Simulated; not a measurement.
# Calculated records

I(V) of V(100) / 5.0 Å / 2 layers Mo(100) / 4.5 Å / V(100). The cell holds 34 atoms: 32 V and 2 Mo. Its edges and angles: a = 3.026 Å, b = 3.026 Å, c = 70.592 Å, α = 90.0°, β = 90.0°, γ = 90.0°. It derives from V and Mo. Regions: left lead, 16 atoms (16 V); right lead, 16 atoms (16 V); film, 2 atoms (2 Mo). Vacuum lies along c. The calculation used plane-wave DFT, PBE, PAW files; density and current solved under bias between two reservoirs (Landauer), atoms on ideal sites; PAW set soft_1, with cutoff 420 eV, 6×6×1 k-mesh, Fermi-Dirac occupations, smearing width 0.1 eV, lead face V(100), film Mo(100), film layers 2, gap left 5 Å, gap right 4.5 Å, PAW set soft 1 in one of its runs. The conductance at 0 V, with the probe is 6.3e13 S/m², the current density at 0.5 V, with the probe is 1.97e13 A/m² and the voltage drop at 0.5 V, with the probe is 0.492 V. It took 2 runs, 53 min in all on 4 threads of Arm Neoverse V1, shared host (the runs of this entry). With the voltage probe the junction passes 2.0e13 A/m² at 0.5 V and has a conductance of 6.3e13 S/m² at 0 V. With 0.075 G0 per surface cell the junction lies between tunnelling and contact. This run has no spin polarisation, although V can carry a moment. The program's warnings: xc potential rough in thin density. On every other k-point the current without the probe differs by up to 56 % (at 0.5 V), so these currents give the order of magnitude alone.

[Hosts, paths, dates, database ids (printed as entryN), source tags and the programs' standing remarks are cut or masked in the printed files.]
